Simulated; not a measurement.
# the Si face of 3C-SiC(111): modes of surface species, part 2 of 2

Aim: bond lengths and vibrational modes of species bound on the Si face of 3C-SiC(111).

DFT PBE, scalar-relativistic, plane waves, PAW; PAW set soft_1.

So far. Step 2 (Relaxation of the host): The forces vanish by symmetry. Step 3 (Relaxation in the fixed cell: NH2): The largest force component left on a free atom is 0.88 meV/Å.

### 4. Force constants among chosen sites: NH2

Only 7 sites are displaced (2 C, 2 Si, 1 N and 2 H), with their periodic images, and all others stay at rest. This gives the modes that are localised on these sites for less work than the whole matrix.

The input, input.yaml:

```yaml
crystal:
  lattice:
    - [3.0968445568, 0.0, 0.0]
    - [-1.5484222784, 2.6819455976, 0.0]
    - [0.0, 0.0, 52.027524325]
  atoms:
    - { symbol: C, position: [0.0, 0.0, 0.1656600366] }
    - { symbol: Si, position: [0.333333, 0.666667, 0.1778100191] }
    - { symbol: C, position: [0.3333972827, 0.6667642839, 0.2141981055] }
    - { symbol: Si, position: [0.666736986, 0.3334433041, 0.2263519305] }
    - { symbol: C, position: [0.6667527102, 0.3334948768, 0.262797173] }
    - { symbol: Si, position: [8.09683e-05, 0.0001601301, 0.274948991] }
    - { symbol: C, position: [-3.53343e-05, 0.0002212527, 0.3113980329] }
    - { symbol: Si, position: [0.3331864401, 0.666902956, 0.3235502174] }
    - { symbol: C, position: [0.330472153, 0.663731766, 0.3600549884] }
    - { symbol: Si, position: [0.6616390391, 0.3273323863, 0.37194721] }
    - { symbol: H, position: [0.0, 0.0, 0.1444709557] }
    - { symbol: "N", position: [0.6289341318, 0.29924411, 0.405784819] }
    - { symbol: H, position: [0.9283553415, 0.5971293145, 0.4141203688] }
    - { symbol: H, position: [0.6365640436, -0.0062709318, 0.412521635] }
  periodic: [true, true, false]
kpoints:
  mp_grid: { grid: [10, 10, 1] }
hamiltonian:
  xc: pbe
  pseudopotentials: { kind: paw, paw: { folder: soft_1 } }
scf:
  occupations: { method: gaussian, width: 0.03 }
output:
  eigenvalues: true
phonons:
  method: fd
  supercell: [1, 1, 1]
  displaced_sites: [6, 7, 8, 9, 11, 12, 13]
  rigid_motions: translations
```

Launch:

```
$ dft run input.yaml --threads 8 --pin off --max-ram 20480MiB --backend cpu --events-out ev --progress --plain --runs-dir out
```

Numbers of over 12 decimals in the logs are rounded to 6 here.

The log of the run:

```text
[...]
Crystal: 14 atoms, lattice volume = 432.118 Å³
Basis set: ecut = 420 eV, 8417 PW (Γ), exchange–correlation on 48×48×720 points (8 copies of the dense FFT grid, shifted against one another)
Bands: 38, of which v1, the nominal top of the filled ones, is band 24 counted from 1 (23 counted from 0)
Symmetry: 1 space group operations
k-points: 52 of 100 (time reversal used)
[...]
SCF iter   1: F=—  HF=-4880.187886 eV  |F-HF|=—  |Δ(HF+E_count)|=         —  Δρ=8.34e-2  dr2=3.68e1  ethr=3.10e-3  ⟨swp⟩=12.9  Hψ=17475  notcnv=0  defer=39
[...]
SCF iter  14: F=-4868.626005 eV  HF=-4868.626005 eV  |F-HF|=1.02e-10  |Δ(HF+E_count)|=  1.53e-10  Δρ=1.13e-7  dr2=4.38e-11  ethr=1.00e-12  ⟨swp⟩=43.7  Hψ=26239  notcnv=0
SCF 1 converged in 14 iterations: F = -4868.626005 eV  dr2 = 4.38e-11
[...]
SCF iter   9: F=-4868.625945 eV  HF=-4868.625945 eV  |F-HF|=7.19e-11  |Δ(HF+E_count)|=  7.19e-11  Δρ=1.06e-8  dr2=4.39e-13  ethr=1.00e-12  ⟨swp⟩=7.5  Hψ=9163  notcnv=0
SCF 2 converged in 9 iterations: F = -4868.625945 eV  dr2 = 4.39e-13
[...]
SCF iter   7: F=-4868.625946 eV  HF=-4868.625946 eV  |F-HF|=1.46e-11  |Δ(HF+E_count)|=  3.00e-11  Δρ=1.96e-8  dr2=1.25e-12  ethr=1.00e-12  ⟨swp⟩=8.8  Hψ=10664  notcnv=0
SCF 3 converged in 7 iterations: F = -4868.625946 eV  dr2 = 1.25e-12
[...]
SCF iter   9: F=-4868.625943 eV  HF=-4868.625943 eV  |F-HF|=1.61e-10  |Δ(HF+E_count)|=  5.46e-11  Δρ=1.11e-8  dr2=5.20e-13  ethr=1.00e-12  ⟨swp⟩=7.7  Hψ=9301  notcnv=0
SCF 4 converged in 9 iterations: F = -4868.625943 eV  dr2 = 5.20e-13
[...]
SCF iter   7: F=-4868.625942 eV  HF=-4868.625942 eV  |F-HF|=2.73e-11  |Δ(HF+E_count)|=  2.73e-12  Δρ=1.87e-8  dr2=1.24e-12  ethr=1.00e-12  ⟨swp⟩=8.8  Hψ=10715  notcnv=0
SCF 5 converged in 7 iterations: F = -4868.625942 eV  dr2 = 1.24e-12
[...]
SCF iter   9: F=-4868.625916 eV  HF=-4868.625916 eV  |F-HF|=5.73e-11  |Δ(HF+E_count)|=  7.55e-11  Δρ=3.15e-8  dr2=2.69e-12  ethr=1.00e-12  ⟨swp⟩=9.0  Hψ=11238  notcnv=0
SCF 6 converged in 9 iterations: F = -4868.625916 eV  dr2 = 2.69e-12
[...]
SCF iter   6: F=-4868.625918 eV  HF=-4868.625918 eV  |F-HF|=8.91e-11  |Δ(HF+E_count)|=  6.37e-12  Δρ=2.43e-8  dr2=2.25e-12  ethr=1.00e-12  ⟨swp⟩=8.6  Hψ=12047  notcnv=0
SCF 7 converged in 6 iterations: F = -4868.625918 eV  dr2 = 2.25e-12
[...]
SCF iter   8: F=-4868.625945 eV  HF=-4868.625945 eV  |F-HF|=1.59e-10  |Δ(HF+E_count)|=  7.00e-11  Δρ=1.93e-8  dr2=2.38e-12  ethr=1.00e-12  ⟨swp⟩=9.0  Hψ=11069  notcnv=0
SCF 8 converged in 8 iterations: F = -4868.625945 eV  dr2 = 2.38e-12
[...]
SCF iter   7: F=-4868.625946 eV  HF=-4868.625946 eV  |F-HF|=1.46e-11  |Δ(HF+E_count)|=  7.28e-11  Δρ=2.21e-8  dr2=1.03e-12  ethr=1.00e-12  ⟨swp⟩=9.0  Hψ=10961  notcnv=0
SCF 9 converged in 7 iterations: F = -4868.625946 eV  dr2 = 1.03e-12
[...]
SCF 10 converged in 8 iterations: F = -4868.625945 eV  dr2 = 9.10e-13
[...]
SCF 11 converged in 7 iterations: F = -4868.625946 eV  dr2 = 9.70e-13
[...]
SCF 12 converged in 9 iterations: F = -4868.625904 eV  dr2 = 3.99e-12
[...]
SCF 13 converged in 7 iterations: F = -4868.625904 eV  dr2 = 1.15e-12
[...]
SCF 14 converged in 9 iterations: F = -4868.625939 eV  dr2 = 6.07e-12
[...]
SCF 15 converged in 6 iterations: F = -4868.625939 eV  dr2 = 1.77e-12
[...]
SCF 16 converged in 8 iterations: F = -4868.625838 eV  dr2 = 4.69e-12
[...]
SCF 17 converged in 6 iterations: F = -4868.625836 eV  dr2 = 3.46e-12
[...]
SCF 18 converged in 9 iterations: F = -4868.625880 eV  dr2 = 4.24e-12
[...]
SCF 19 converged in 6 iterations: F = -4868.625884 eV  dr2 = 2.05e-12
[...]
SCF 20 converged in 9 iterations: F = -4868.625971 eV  dr2 = 2.14e-12
[...]
SCF 21 converged in 7 iterations: F = -4868.625971 eV  dr2 = 1.01e-12
[...]
SCF 22 converged in 9 iterations: F = -4868.625916 eV  dr2 = 5.45e-12
[...]
SCF 23 converged in 7 iterations: F = -4868.625919 eV  dr2 = 1.11e-12
[...]
SCF 24 converged in 9 iterations: F = -4868.625980 eV  dr2 = 1.68e-12
[...]
SCF 25 converged in 7 iterations: F = -4868.625977 eV  dr2 = 1.49e-12
[...]
SCF 26 converged in 9 iterations: F = -4868.625948 eV  dr2 = 4.73e-13
[...]
SCF 27 converged in 7 iterations: F = -4868.625948 eV  dr2 = 2.56e-12
[...]
SCF 28 converged in 8 iterations: F = -4868.625941 eV  dr2 = 1.73e-12
[...]
SCF 29 converged in 7 iterations: F = -4868.625941 eV  dr2 = 2.18e-12
[...]
SCF 30 converged in 10 iterations: F = -4868.625879 eV  dr2 = 5.47e-13
[...]
SCF 31 converged in 6 iterations: F = -4868.625878 eV  dr2 = 3.33e-12
[...]
SCF 32 converged in 9 iterations: F = -4868.625975 eV  dr2 = 1.89e-12
[...]
SCF 33 converged in 7 iterations: F = -4868.625973 eV  dr2 = 8.52e-13
[...]
SCF iter   9: F=-4868.625922 eV  HF=-4868.625922 eV  |F-HF|=1.36e-11  |Δ(HF+E_count)|=  5.00e-11  Δρ=2.52e-8  dr2=5.44e-12  ethr=1.00e-12  ⟨swp⟩=9.1  Hψ=11165  notcnv=0
SCF 34 converged in 9 iterations: F = -4868.625922 eV  dr2 = 5.44e-12
[...]
SCF iter   7: F=-4868.625922 eV  HF=-4868.625922 eV  |F-HF|=7.37e-11  |Δ(HF+E_count)|=  1.55e-11  Δρ=1.95e-8  dr2=1.04e-12  ethr=1.00e-12  ⟨swp⟩=8.9  Hψ=10849  notcnv=0
SCF 35 converged in 7 iterations: F = -4868.625922 eV  dr2 = 1.04e-12
[...]
SCF iter   9: F=-4868.625972 eV  HF=-4868.625972 eV  |F-HF|=7.37e-11  |Δ(HF+E_count)|=  4.27e-11  Δρ=2.04e-8  dr2=2.72e-12  ethr=1.00e-12  ⟨swp⟩=8.3  Hψ=11861  notcnv=0
SCF 36 converged in 9 iterations: F = -4868.625972 eV  dr2 = 2.72e-12
[...]
SCF iter   7: F=-4868.625971 eV  HF=-4868.625971 eV  |F-HF|=4.46e-11  |Δ(HF+E_count)|=  6.28e-11  Δρ=2.01e-8  dr2=1.19e-12  ethr=1.00e-12  ⟨swp⟩=8.9  Hψ=10627  notcnv=0
SCF 37 converged in 7 iterations: F = -4868.625971 eV  dr2 = 1.19e-12
[...]
SCF iter   8: F=-4868.625946 eV  HF=-4868.625946 eV  |F-HF|=7.37e-11  |Δ(HF+E_count)|=  5.82e-11  Δρ=3.01e-8  dr2=5.54e-12  ethr=1.00e-12  ⟨swp⟩=8.7  Hψ=12026  notcnv=0
SCF 38 converged in 8 iterations: F = -4868.625946 eV  dr2 = 5.54e-12
[...]
SCF iter   7: F=-4868.625946 eV  HF=-4868.625946 eV  |F-HF|=2.48e-10  |Δ(HF+E_count)|=  3.18e-11  Δρ=1.88e-8  dr2=1.52e-12  ethr=1.00e-12  ⟨swp⟩=8.8  Hψ=10674  notcnv=0
SCF 39 converged in 7 iterations: F = -4868.625946 eV  dr2 = 1.52e-12
[...]
SCF iter   8: F=-4868.625946 eV  HF=-4868.625946 eV  |F-HF|=1.75e-10  |Δ(HF+E_count)|=  3.73e-11  Δρ=3.14e-8  dr2=4.47e-12  ethr=1.00e-12  ⟨swp⟩=8.8  Hψ=12157  notcnv=0
SCF 40 converged in 8 iterations: F = -4868.625946 eV  dr2 = 4.47e-12
[...]
SCF iter   7: F=-4868.625946 eV  HF=-4868.625946 eV  |F-HF|=2.91e-11  |Δ(HF+E_count)|=  1.36e-11  Δρ=1.90e-8  dr2=1.55e-12  ethr=1.00e-12  ⟨swp⟩=8.7  Hψ=10700  notcnv=0
SCF 41 converged in 7 iterations: F = -4868.625946 eV  dr2 = 1.55e-12
[...]
SCF iter   9: F=-4868.625917 eV  HF=-4868.625917 eV  |F-HF|=2.91e-11  |Δ(HF+E_count)|=  1.02e-10  Δρ=2.92e-8  dr2=4.41e-12  ethr=1.00e-12  ⟨swp⟩=9.2  Hψ=11302  notcnv=0
SCF 42 converged in 9 iterations: F = -4868.625917 eV  dr2 = 4.41e-12
[...]
SCF iter   6: F=-4868.625916 eV  HF=-4868.625916 eV  |F-HF|=1.31e-10  |Δ(HF+E_count)|=  4.27e-11  Δρ=4.02e-8  dr2=4.82e-12  ethr=1.00e-12  ⟨swp⟩=8.5  Hψ=11893  notcnv=0
SCF 43 converged in 6 iterations: F = -4868.625916 eV  dr2 = 4.82e-12
SCF converged after 14 iterations
Free energy (F): -4868.626005 eV
[...]
Internal energy: -4868.626005 eV  (E = F + TS)
E sigma→0 (E₀):  -4868.626005 eV
Fermi energy:    -3.591233 eV
[...]
--- Forces (eV/Å), atoms counted from 1 ---
  atom   1  C     -0.00004526    -0.00008530     0.68733653
  atom   2  Si     0.00019441     0.00084418    -0.66503414
  atom   3  C     -0.00006956    -0.00010290     0.00033239
  atom   4  Si    -0.00002947    -0.00003089    -0.00040530
  atom   5  C     -0.00000692    -0.00003447     0.00048793
  atom   6  Si    -0.00003863    -0.00003582    -0.00046758
  atom   7  C      0.00002444    -0.00006096     0.00024057
  atom   8  Si    -0.00018753    -0.00019170     0.00019787
  atom   9  C     -0.00015562     0.00012458    -0.00044032
  atom  10  Si     0.00004371    -0.00008639     0.00028035
  atom  11  H      0.00003056     0.00014303    -0.02244738
  atom  12  N     -0.00013039     0.00026697    -0.00087744
  atom  13  H      0.00044236    -0.00019948     0.00010529
  atom  14  H     -0.00007247    -0.00055097     0.00069356
  max |Σ_I F_I| component: 2.32e-6 eV/Å
--- Band table (eV; the first three rows and the last of 52) ---
  k-point 0: bands = [... 20 lower, -4.7056, -4.5515, -4.4554, -4.4492, -1.0183 (-1.0186°), -0.5072 (-0.5073°), 0.0678, 0.5691, ... 10 higher]
  k-point 1: bands = [... 20 lower, -5.0714, -4.9422, -4.6242, -4.5359, -0.8406 (-0.8408°), -0.3091 (-0.3092°), 0.2700, 0.7883, ... 10 higher]
  k-point 2: bands = [... 20 lower, -5.4033, -5.2890, -4.9250, -4.7281, -0.3574 (-0.3575°), -0.1380 (-0.1380°), 0.1368 (0.1367°), 0.3150 (0.3148°), ... 10 higher]
  k-point 51: bands = [... 20 lower, -6.3768, -6.0536, -5.7536, -5.6254, -2.7237, -1.8032, -0.7278, 0.1208, ... 10 higher]
  ° read free of the cell's end (the report's vacuum.weakly_bound_levels)
--- Phonons: 42 displaced members + reference (amplitude 0.0025 Å, Σ member SCF iterations 325) ---
  symmetry images taken by strict's conditions (phonons.symmetry_images: auto; settled by no image being taken that strict refuses)
  force constants formed among 7 of 14 sites (C 6, Si 7, C 8, Si 9, N 11, H 12, H 13); the other 7 at rest. The modes move the named sites alone.
  the frequencies, the zero-point energy and the sums are of the block with the acoustic sum rule laid on its rows. Row sums over every site: 4.1e-4 eV/Å² at the most
  transpose residual: 4.2e-4 eV/Å²
  largest component of a force at the reference: 8.8e-4 eV/Å on a named site, 6.9e-1 eV/Å on a site at rest
  frequencies among the named sites at Γ of the cell (cm⁻¹): 77.45 77.95 151.88 186.11 190.24 227.48 236.87 433.16 475.17 736.87 753.98 758.29 767.39 775.64 794.04 858.53 885.39 930.82 1530.09 3383.65 3463.46
  unstable modes among the named sites: 0
  frequencies as built, with no sum rule (cm⁻¹): 77.46 77.96 151.89 186.11 190.25 227.48 236.88 433.16 475.17 736.88 753.98 758.28 767.39 775.64 794.04 858.54 885.39 930.82 1530.08 3383.66 3463.47
  zero-point energy: 1.096916 eV/cell   skipped modes (ω ≤ 0): 0
  not written: the harmonic force-constant file, the file of eigenvectors (these modes' are written with the force constants), the density of states and the dispersion, which are of every site
```

Run time: 7.6 min. Hardware: 8 threads of Intel Xeon at 2.70GHz, shared host; peak memory 1.8 GiB; 57 min of CPU time.

The other atoms of the cell are at rest; shares are of the kinetic energy, a minus sign marks an imaginary mode, and where like sites share a mode the one named is one choice of several. Modes of the displaced sites:

| mode | frequency (cm⁻¹) | share of C (%) | share of Si (%) | share of N (%) | share of H (%) | site with the largest share | its share (%) |
| --- | --- | --- | --- | --- | --- | --- | --- |
| 1 | 77.5 | 19 | 52 | 25 | 4 | Si10 | 38 |
| 2 | 78.0 | 19 | 52 | 24 | 4 | Si10 | 38 |
| 3 | 151.9 | 15 | 58 | 24 | 3 | Si10 | 42 |
| 4 | 186.1 | 12 | 31 | 38 | 19 | N12 | 38 |
| 5 | 190.2 | 15 | 40 | 38 | 8 | Si8 | 40 |
| 6 | 227.5 | 22 | 61 | 8 | 10 | Si10 | 32 |
| 7 | 236.9 | 20 | 54 | 21 | 5 | Si10 | 35 |
| 8 | 433.2 | 15 | 68 | 15 | 3 | Si8 | 58 |
| 9 | 475.2 | 1 | 2 | 15 | 81 | H14 | 50 |
| 10 | 736.9 | 19 | 9 | 33 | 38 | N12 | 33 |
| 11 | 754.0 | 72 | 26 | 2 | 1 | C7 | 40 |
| 12 | 758.3 | 73 | 26 | 1 | 1 | C7 | 64 |
| 13 | 767.4 | 71 | 28 | 1 | 0 | C9 | 37 |
| 14 | 775.6 | 66 | 20 | 4 | 11 | C9 | 55 |
| 15 | 794.0 | 42 | 9 | 9 | 40 | C9 | 32 |
| 16 | 858.5 | 60 | 26 | 9 | 5 | C7 | 59 |
| 17 | 885.4 | 3 | 5 | 6 | 86 | H13 | 50 |
| 18 | 930.8 | 57 | 34 | 7 | 2 | C9 | 48 |
| 19 | 1530.1 | 0 | 0 | 8 | 92 | H13 | 47 |
| 20 | 3383.7 | 0 | 0 | 5 | 95 | H13 | 57 |
| 21 | 3463.5 | 0 | 0 | 8 | 92 | H14 | 55 |

The same force constants with another mass on the added atoms, against the natural mean mass; listed are the real modes with at least half of their motion on these atoms, followed through small steps of mass, less those that pass through avoided crossings, where the squared overlap of new and old mass-weighted patterns is under 0.8. Modes after a change of mass:

| substitution | mode | frequency (cm⁻¹) | after (cm⁻¹) | ratio |
| --- | --- | --- | --- | --- |
| D for H | 19 | 1530.1 | 1130.2 | 1.354 |
| D for H | 20 | 3383.7 | 2451.0 | 1.381 |
| D for H | 21 | 3463.5 | 2545.1 | 1.361 |

The highest mode of the block lies at 3463.5 cm⁻¹; the acoustic sum rule moved it by 0.0 cm⁻¹.

### 5. Outcome

* highest mode of the block of 7 sites, NH2: 3463.5 cm⁻¹

In words: With NH2 the highest mode of the block lies at 3463 cm⁻¹, 92 % on H. With all atoms beyond the displaced ones at rest, modes that spread into the slab are only rough; stretches of light atoms, well above the modes of the substrate atoms, are the least affected. Periodic images of the cell move in phase at the zone centre, so coupling to the images is part of these frequencies. Modes of hydrogen are strongly anharmonic, so measured lines can lie well away from these harmonic values. These are harmonic frequencies at zero temperature: anharmonic shifts, linewidths and thermal expansion are left out.

[Logs are printed without paths, hosts, clocks, repeated set-up lines and the standing remarks that a program may print on its own settings, such as how far it seeks lower states.]

[Hosts, paths, dates, database ids (printed as entryN), source tags and the programs' standing remarks are cut or masked in the printed files.]
